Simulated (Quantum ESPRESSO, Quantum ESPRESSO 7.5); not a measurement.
## puckered PAs, 1 layer: a series in biaxial strain

Aim: how the results for puckered PAs, 1 layer change with biaxial strain.

Main program and level: Quantum ESPRESSO 7.5; plane-wave DFT, PBE, GBRV ultrasoft pseudopotentials.

## (1) Set-up

The cell holds 4 atoms: 2 P and 2 As. Its edges and angles: a = 4.690 Å, b = 3.500 Å, c = 17.360 Å, α = 90.0°, β = 90.0°, γ = 90.0°. It derives from PAs. Vacuum lies along c.

Set-up: Cell and atoms are first relaxed; each strained cell is then held and the atoms relax in it. A periodic run with 15 Å of vacuum in the starting cell gives the vacuum levels, and bands follow along a path.

Members -2, -1, 0, 1 and 2 took the same steps and show in the table alone.

## (2) Relaxing cell and ions of the reference

What the set-up leaves free in this member is relaxed.

The input, ref.relax.in:

```
&control
  prefix = 'ref.relax'
  outdir = './out'
  pseudo_dir = './pseudo'
  nstep = 80
  forc_conv_thr = 0.0004
  calculation = 'vc-relax'
  etot_conv_thr = 1e-06
/
&system
  ibrav = 0
  nat = 4
  ntyp = 2
  ecutwfc = 50
  ecutrho = 250
  occupations = 'smearing'
  smearing = 'fd'
  degauss = 0.004
/
&electrons
  conv_thr = 1e-09
  mixing_beta = 0.4
  electron_maxstep = 120
  mixing_mode = 'plain'
/
&ions
/
&cell
  cell_dofree = '2Dxy'
  press_conv_thr = 0.3
/
ATOMIC_SPECIES
  P   30.9738  p_pbe_v1.5.uspp.F.UPF
  As  74.9216  as_pbe_v1.uspp.F.UPF
CELL_PARAMETERS angstrom
  4.69000000000000 0.00000000000000 0.00000000000000
  0.00000000000000 3.50000000000000 0.00000000000000
  0.00000000000000 0.00000000000000 17.36000000000000
ATOMIC_POSITIONS crystal
  P   0.090000000000 0.000000000000 0.432027649770
  As  0.410000000000 0.500000000000 0.437788018433
  As  0.910000000000 0.000000000000 0.562211981567
  P   0.590000000000 0.500000000000 0.567972350230
K_POINTS automatic
  8 8 1 0 0 0
```

Command:

```sh
> OMP_NUM_THREADS=1 mpirun -n 4 pw.x -nk 4 -in ref.relax.in > ref.relax.out
```

Output:

```text
Program PWSCF v.7.5 starts
[citation notice left out]

     Parallel version (MPI & OpenMP), running on       4 processor cores
     Number of MPI processes:                 4
     Threads/MPI process:                     1

     MPI processes distributed on     1 nodes
[...]
Current dimensions of program PWSCF are:
     Max number of different atomic species (ntypx) = 10
     Max number of k-points (npk) =  40000
     Max angular momentum in pseudopotentials (lmaxx) =  4
     Message from routine setup:
     using ibrav=0 with symmetry is DISCOURAGED, use correct ibrav instead

     K-points division:     npool     =       4
     Subspace diagonalization in iterative solution of the eigenvalue problem:
     a serial algorithm will be used

     G-vector sticks info
     --------------------
     sticks:   dense  smooth     PW     G-vecs:    dense   smooth      PW
     Sum        1165     919    277               128441    91669   14633

     Using Slab Decomposition

     bravais-lattice index     =            0
     lattice parameter (alat)  =       8.8628  a.u.
     unit-cell volume          =    1923.0351 (a.u.)^3
     number of atoms/cell      =            4
     number of atomic types    =            2
     number of electrons       =        20.00
     number of Kohn-Sham states=           14
     kinetic-energy cutoff     =      50.0000  Ry
     charge density cutoff     =     250.0000  Ry
     scf convergence threshold =      1.0E-09
     mixing beta               =       0.4000
     number of iterations used =            8  plain     mixing
     energy convergence thresh.=      1.0E-06
     force convergence thresh. =      4.0E-04
     press convergence thresh. =      3.0E-01
     Exchange-correlation= SLA  PW   PBE  PBE
                           (   1   4   3   4   0   0   0)
     nstep                     =           80

     celldm(1)=   8.862816  celldm(2)=   0.000000  celldm(3)=   0.000000
     celldm(4)=   0.000000  celldm(5)=   0.000000  celldm(6)=   0.000000

     crystal axes: (cart. coord. in units of alat)
               a(1) = (   1.000000   0.000000   0.000000 )
               a(2) = (   0.000000   0.746269   0.000000 )
               a(3) = (   0.000000   0.000000   3.701493 )

     reciprocal axes: (cart. coord. in units 2 pi/alat)
               b(1) = (  1.000000  0.000000  0.000000 )
               b(2) = (  0.000000  1.340000  0.000000 )
               b(3) = (  0.000000  0.000000  0.270161 )

     PseudoPot. # 1 for P  read from file:
     ./pseudo/p_pbe_v1.5.uspp.F.UPF
     Pseudo is Ultrasoft + core correction, Zval =  5.0
     Generated by new atomic code, or converted to UPF format
     Using radial grid of  903 points,  6 beta functions with:
                l(1) =   0
                l(2) =   0
                l(3) =   1
                l(4) =   1
                l(5) =   2
                l(6) =   2
     Q(r) pseudized with  8 coefficients,  rinner =    1.300   1.300   1.300
                                                       1.300   1.300

     PseudoPot. # 2 for As read from file:
     ./pseudo/as_pbe_v1.uspp.F.UPF
     Pseudo is Ultrasoft + core correction, Zval =  5.0
     Generated by new atomic code, or converted to UPF format
     Using radial grid of  875 points,  6 beta functions with:
                l(1) =   0
                l(2) =   0
                l(3) =   1
                l(4) =   1
                l(5) =   2
                l(6) =   2
     Q(r) pseudized with  8 coefficients,  rinner =    1.300   1.300   1.300
                                                       1.300   1.300

     atomic species   valence    mass     pseudopotential
     P                 5.00    30.97380     P ( 1.00)
     As                5.00    74.92160     As( 1.00)

      4 Sym. Ops. (no inversion) found ( 2 have fractional translation)

   Cartesian axes

     site n.     atom                  positions (alat units)
         1        P      tau(   1) = (   0.0900000   0.0000000   1.5991471  )
         2        As     tau(   2) = (   0.4100000   0.3731343   1.6204691  )
         3        As     tau(   3) = (   0.9100000   0.0000000   2.0810235  )
         4        P      tau(   4) = (   0.5900000   0.3731343   2.1023454  )

     number of k points=    25  Fermi-Dirac smearing, width (Ry)=  0.0040
                       cart. coord. in units 2pi/alat
        k(    1) = (   0.0000000   0.0000000   0.0000000), wk =   0.0312500
        k(    2) = (   0.0000000   0.1675000   0.0000000), wk =   0.0625000
        k(    3) = (   0.0000000   0.3350000   0.0000000), wk =   0.0625000
        k(    4) = (   0.0000000   0.5025000   0.0000000), wk =   0.0625000
        k(    5) = (   0.0000000  -0.6700000   0.0000000), wk =   0.0312500
        k(    6) = (   0.1250000   0.0000000   0.0000000), wk =   0.0625000
        k(    7) = (   0.1250000   0.1675000   0.0000000), wk =   0.1250000
        k(    8) = (   0.1250000   0.3350000   0.0000000), wk =   0.1250000
        k(    9) = (   0.1250000   0.5025000   0.0000000), wk =   0.1250000
        k(   10) = (   0.1250000  -0.6700000   0.0000000), wk =   0.0625000
[...]
k(   25) = (  -0.5000000  -0.6700000   0.0000000), wk =   0.0312500

     Dense  grid:   128441 G-vectors     FFT dimensions: (  48,  36, 180)

     Smooth grid:    91669 G-vectors     FFT dimensions: (  40,  30, 150)

     Estimated max dynamical RAM per process >     214.93 MB

     Estimated total dynamical RAM >     765.66 MB

     Initial potential from superposition of free atoms

     starting charge      19.9992, renormalised to      20.0000

     negative rho (up, down):  1.089E-04 0.000E+00
     Starting wfcs are   16 randomized atomic wfcs

     total cpu time spent up to now is        3.2 secs

     per-process dynamical memory:   103.5 Mb

     Self-consistent Calculation

     iteration #  1     ecut=    50.00 Ry     beta= 0.40
     Davidson diagonalization with overlap
     ethr =  1.00E-02,  avg # of iterations =  2.7

     Threshold (ethr) on eigenvalues was too large:
     Diagonalizing with lowered threshold

     Davidson diagonalization with overlap
     ethr =  3.26E-04,  avg # of iterations =  2.1

     negative rho (up, down):  1.937E-05 0.000E+00

     total cpu time spent up to now is        7.6 secs

     total energy              =    -111.54275151 Ry
     estimated scf accuracy    <       0.06515721 Ry

     iteration #  2     ecut=    50.00 Ry     beta= 0.40
[...]
negative rho (up, down):  5.061E-05 0.000E+00

[...]
one-electron contribution =    -248.88769940 Ry
     hartree contribution      =     128.43458025 Ry
     xc contribution           =     -74.76305847 Ry
     ewald contribution        =      83.66152092 Ry

     convergence has been achieved in   8 iterations

     negative rho (up, down):  1.404E-04 0.000E+00

     Forces acting on atoms (cartesian axes, Ry/au):

     atom    1 type  1   force =    -0.00157688    0.00000000    0.00302431
     atom    2 type  2   force =     0.00157688   -0.00000000   -0.00678514
     atom    3 type  2   force =     0.00157688    0.00000000    0.00678514
     atom    4 type  1   force =    -0.00157688    0.00000000   -0.00302431

     Total force =     0.010969     Total SCF correction =     0.000028

     Computing stress (Cartesian axis) and pressure

     negative rho (up, down):  1.404E-04 0.000E+00
          total   stress  (Ry/bohr**3)                   (kbar)     P=        0.19
   0.00000082   0.00000000   0.00000000            0.12        0.00        0.00
   0.00000000  -0.00000392   0.00000000            0.00       -0.58        0.00
   0.00000000   0.00000000   0.00000703            0.00        0.00        1.03

     Energy error            =      2.5E-03 Ry
     Gradient error          =      6.8E-03 Ry/Bohr
     Cell gradient error     =      5.8E-01 kbar

     number of scf cycles    =   3
     number of bfgs steps    =   2

     enthalpy           old  =    -111.5521897574 Ry
     enthalpy           new  =    -111.5546569750 Ry

     CASE: enthalpy          _new < enthalpy          _old

     new trust radius        =       0.0103540915 bohr
     new conv_thr            =       0.0000000002 Ry

     new unit-cell volume =   1940.28582 a.u.^3 (   287.52070 Ang^3 )
     density =      1.22317 g/cm^3

CELL_PARAMETERS (angstrom)
   4.719803704   0.000000000   0.000000000
   0.000000000   3.509097636   0.000000000
   0.000000000   0.000000000  17.360000000

ATOMIC_POSITIONS (crystal)
P                0.0794757148        0.0000000000        0.4325052069
As               0.4205242852        0.5000000000        0.4370591037
As               0.9205242852        0.0000000000        0.5629408963
P                0.5794757148        0.5000000000        0.5674947931

[...]
NEW-OLD atomic charge density approx. for the potential
     New effective cutoffs (rho, wfc):  249.81   49.98

     negative rho (up, down):  1.412E-04 0.000E+00

     total cpu time spent up to now is       92.3 secs

     per-process dynamical memory:   111.6 Mb

[...]
!    total energy              =    -111.55480166 Ry
[...]
Total force =     0.009932     Total SCF correction =     0.000005
[...]
number of bfgs steps    =   3
[...]
new trust radius        =       0.0113906035 bohr
[...]
!    total energy              =    -111.55494644 Ry
[...]
Total force =     0.009708     Total SCF correction =     0.000007
[...]
number of bfgs steps    =   4
[...]
new trust radius        =       0.0170860241 bohr
[...]
!    total energy              =    -111.55515088 Ry
[...]
Total force =     0.009611     Total SCF correction =     0.000006
[...]
number of bfgs steps    =   5
[...]
new trust radius        =       0.0256289608 bohr
[...]
!    total energy              =    -111.55542297 Ry
[...]
Total force =     0.009629     Total SCF correction =     0.000018
[...]
number of bfgs steps    =   6
[...]
new trust radius        =       0.0384432963 bohr
[...]
!    total energy              =    -111.55574524 Ry
[...]
Total force =     0.009757     Total SCF correction =     0.000011
[...]
number of bfgs steps    =   7
[...]
new trust radius        =       0.0513731369 bohr
[...]
!    total energy              =    -111.55621011 Ry
[...]
Total force =     0.003119     Total SCF correction =     0.000011
[...]
number of bfgs steps    =  10
[...]
new trust radius        =       0.0049772627 bohr
[...]
Self-consistent Calculation

     iteration #  1     ecut=    50.00 Ry     beta= 0.40
     Davidson diagonalization with overlap
     ethr =  1.00E-06,  avg # of iterations =  2.0

     Threshold (ethr) on eigenvalues was too large:
     Diagonalizing with lowered threshold

     Davidson diagonalization with overlap
     ethr =  1.24E-08,  avg # of iterations =  6.1

     negative rho (up, down):  1.403E-04 0.000E+00

     total cpu time spent up to now is      296.0 secs

     total energy              =    -111.55622851 Ry
     estimated scf accuracy    <       0.00000140 Ry

[...]
iteration #  7     ecut=    50.00 Ry     beta= 0.40
[...]
negative rho (up, down):  1.405E-04 0.000E+00

[...]
End of self-consistent calculation

          k = 0.0000 0.0000 0.0000 ( 11481 PWs)   bands (ev):

   -15.7458 -13.5395 -10.4596  -6.9356  -6.3880  -5.4280  -4.3170  -3.0154
    -2.7606  -1.4958  -0.5989   0.4717   1.1403   1.8214

          k = 0.0000 0.1676 0.0000 ( 11459 PWs)   bands (ev):

   -15.5813 -13.3686 -10.5864  -7.1318  -6.2880  -5.2832  -5.0228  -3.4788
    -2.9399  -1.5946  -0.4442   0.9693   1.6999   2.0660

          k = 0.0000 0.3352 0.0000 ( 11477 PWs)   bands (ev):

   -15.0946 -12.8697 -11.0833  -8.0026  -5.9530  -5.8505  -4.8721  -4.0777
    -2.8905  -1.9625  -0.1614  -0.0099   1.6983   1.8142

          k = 0.0000 0.5028 0.0000 ( 11419 PWs)   bands (ev):

   -14.3111 -12.3631 -11.7066  -9.3849  -5.9403  -5.5384  -4.3122  -4.0114
    -3.2381  -2.6279  -0.2717   0.1896   0.4236   1.1180

          k = 0.0000-0.6704 0.0000 ( 11366 PWs)   bands (ev):

   -13.2974 -13.2974 -10.7536 -10.7536  -5.5710  -5.5710  -3.9374  -3.9374
    -3.2621  -3.2621  -0.1890  -0.1890   0.5698   0.5698

          k = 0.1248 0.0000 0.0000 ( 11512 PWs)   bands (ev):

   -15.6733 -13.6163 -10.5020  -7.5445  -5.9385  -5.1313  -4.2538  -2.7975
    -2.7095  -1.9735  -0.2040   0.5495   0.9144   1.7317

[...]
the Fermi energy is    -1.0409 ev

!    total energy              =    -111.55622868 Ry
     estimated scf accuracy    <          3.2E-11 Ry
     smearing contrib. (-TS)   =      -0.00000081 Ry
     internal energy E=F+TS    =    -111.55622787 Ry

     The total energy is F=E-TS. E is the sum of the following terms:
     one-electron contribution =    -250.15591662 Ry
     hartree contribution      =     129.11879804 Ry
     xc contribution           =     -74.76708642 Ry
     ewald contribution        =      84.24797714 Ry

     convergence has been achieved in   7 iterations

     negative rho (up, down):  1.405E-04 0.000E+00

     Forces acting on atoms (cartesian axes, Ry/au):

     atom    1 type  1   force =    -0.00054096    0.00000000    0.00042480
     atom    2 type  2   force =     0.00054096    0.00000000    0.00044161
     atom    3 type  2   force =     0.00054096   -0.00000000   -0.00044161
     atom    4 type  1   force =    -0.00054096    0.00000000   -0.00042480

     Total force =     0.001386     Total SCF correction =     0.000007

     Computing stress (Cartesian axis) and pressure

     negative rho (up, down):  1.405E-04 0.000E+00
          total   stress  (Ry/bohr**3)                   (kbar)     P=        0.29
   0.00000091   0.00000000   0.00000000            0.13        0.00        0.00
   0.00000000   0.00000737   0.00000000            0.00        1.08        0.00
   0.00000000   0.00000000  -0.00000239            0.00        0.00       -0.35

     Energy e
```

Run time: 8.2 min. Hardware: 4 MPI ranks of Intel Xeon Platinum 8488C (Sapphire Rapids), shared host; peak memory 0.97 GiB; 33 min of CPU time.

The steps of the relaxation:

```tsv
step	energy less that of the first step (eV)	largest force (eV/Å)	volume (Å³)
1	0.0000	1.0915	284.96
2	-0.0822	0.5728	286.20
3	-0.1157	0.1791	287.43
4	-0.1177	0.1583	287.52
5	-0.1197	0.1411	287.51
6	-0.1224	0.1278	287.40
7	-0.1261	0.1463	287.16
8	-0.1305	0.1541	286.70
9	-0.1343	0.1334	285.96
10	-0.1357	0.0947	285.58
11	-0.1369	0.0418	285.30
12	-0.1371	0.0180	285.34
13	-0.1372	0.0087	285.47
14	-0.1372	0.0108	285.58
15	-0.1373	0.0141	285.73
16	-0.1373	0.0126	285.88
17	-0.1374	0.0063	285.96
18	-0.1374	0.0010	285.96
19	-0.1374	0.0010	285.96
```

```tsv
cell as run	before	after	change
a (Å)	4.690	4.697	+0.2 %
b (Å)	3.500	3.507	+0.2 %
```

The atoms that moved most (Å, along periodic axes as changes of fractional coordinates times the final cell, across vacuum about the mean position):

```tsv
atom	dx	dy	dz	length
As2	0.051	0.000	-0.097	0.110
As3	0.051	0.000	0.097	0.110
P4	-0.051	0.000	-0.089	0.103
P1	-0.051	0.000	0.089	0.103
```

The relaxed structure:

```xyz
4
Lattice="4.6974 0.0000 0.0000 0.0000 3.5067 0.0000 0.0000 0.0000 17.3600" Properties=species:S:1:pos:R:3
P     0.3714    0.0000    7.5894
As    1.9773    1.7534    7.5026
As    4.3259    0.0000    9.8574
P     2.7201    1.7534    9.7706
```

 The last row is no step: it is a fresh SCF in the final cell with a new plane-wave basis, -0 meV from the row before.

Numbers from this step:

| Property | Result |
| --- | --- |
| free energy | -1517.8001 eV |
| Fermi energy | -1.041 eV |

(Continued in part 2 of 6.)

[Logs are printed without paths, hosts, clocks, repeated set-up lines and the standing remarks that a program may print on its own settings, such as how far it seeks lower states.]

[Hosts, paths, dates, database ids (printed as entryN), source tags and the programs' standing remarks are cut or masked in the printed files.]

[Maps of the electrostatic potential energy from the unnamed code leave out the sawtooth potential of an applied field or a dipole correction, so their vacuum need not be flat; planar profiles and work functions include it.]
